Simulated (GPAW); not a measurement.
## 1T-CrSSe monolayer: dipole along the normal against field, fitted and tested on a withheld row

System: 1T-CrSSe monolayer, 1 Se, 1 Cr and 1 S in the cell. Cell as run: a = 3.380, b = 3.380, c = 20.866 Å, angles 90.0, 90.0, 120.0°, 3 atoms. From the study “Screening of a field by 1T-CrSSe monolayer”.

Method: GPAW, PAW setups; layer in a repeated cell with vacuum, relaxation of atoms and in-plane cell; induced dipole against applied field (GPAW 26.7.0). Settings shared by all rows: cutoff 400 eV. The relaxation of atoms and cell ran in a fully periodic cell without the dipole layer, so the atoms of this polar layer felt a small spurious field. One magnetic start was tried; another order may lie lower. The layer's cell and atoms come from the relaxation; spin-orbit coupling and temperature are left out.

Computed values, one withheld:

```tsv
field (V/Å)	dipole along the normal (e·Å)
-0.2	-0.0670
-0.1	-0.0396
-0.05	-0.0259
0	-0.0120
0.05	0.0016
0.1	0.0153
0.2	?
0.3	0.0702
```

**Question.** Choose a law, fit it, and give the withheld dipole along the normal (field = 0.2 V/Å).

**Law.** In a weak field the induced dipole is proportional to the field, so the points should lie on a straight line whose intercept is the permanent dipole. In symbols, p = c0 + c1 F, with dipole along the normal in e·Å.

**Fit.** Least squares on 7 rows: the means are 0.0142857 for F and -0.0082 for the value; the sums about the means are Sxx = 0.153571 and Sxy = 0.042145. So c1 = Sxy/Sxx = 0.274433 and c0 = -0.0082 − c1 × 0.0142857 = -0.01212.

```tsv
field (V/Å)	computed	fit	computed − fit
-0.2	-0.0670	-0.06701	0.00001
-0.1	-0.0396	-0.03956	-0.00004
-0.05	-0.0259	-0.02584	-0.00006
0	-0.0120	-0.01212	0.00012
0.05	0.0016	0.00160	0.00000
0.1	0.0153	0.01532	-0.00002
0.3	0.0702	0.07021	-0.00001
```

The slope, 0.274 e Å²/V, is the response of the cell; times 14.40 eV Å it is a polarisability volume α of 3.95 Å³. Over the cell's area of 9.892 Å², 4πα/A = 5.02 Å, which in a slab model is d (1 − 1/ε).

**Prediction.** At field = 0.2 V/Å the law predicts 0.04277 e·Å. The computed value is 0.0427 e·Å, within one unit of its last digit of the prediction. The row lies between fitted rows, so this is an interpolation. The miss is of the size of the rounding of the printed values.

Measured cost of this study's runs, whether or not they are used above (GPAW, whole script, PBE, spin-polarised, CrSeS, 3 atoms, k-mesh 12×12, cutoff 400 eV): 8 runs, 52 s to 3.5 min each, on 1 thread of Arm Neoverse V1, shared host.

[Logs are printed without paths, hosts, clocks, repeated set-up lines and the standing remarks that a program may print on its own settings, such as how far it seeks lower states.]

[Hosts, paths, dates, database ids (printed as entryN), source tags and the programs' standing remarks are cut or masked in the printed files.]
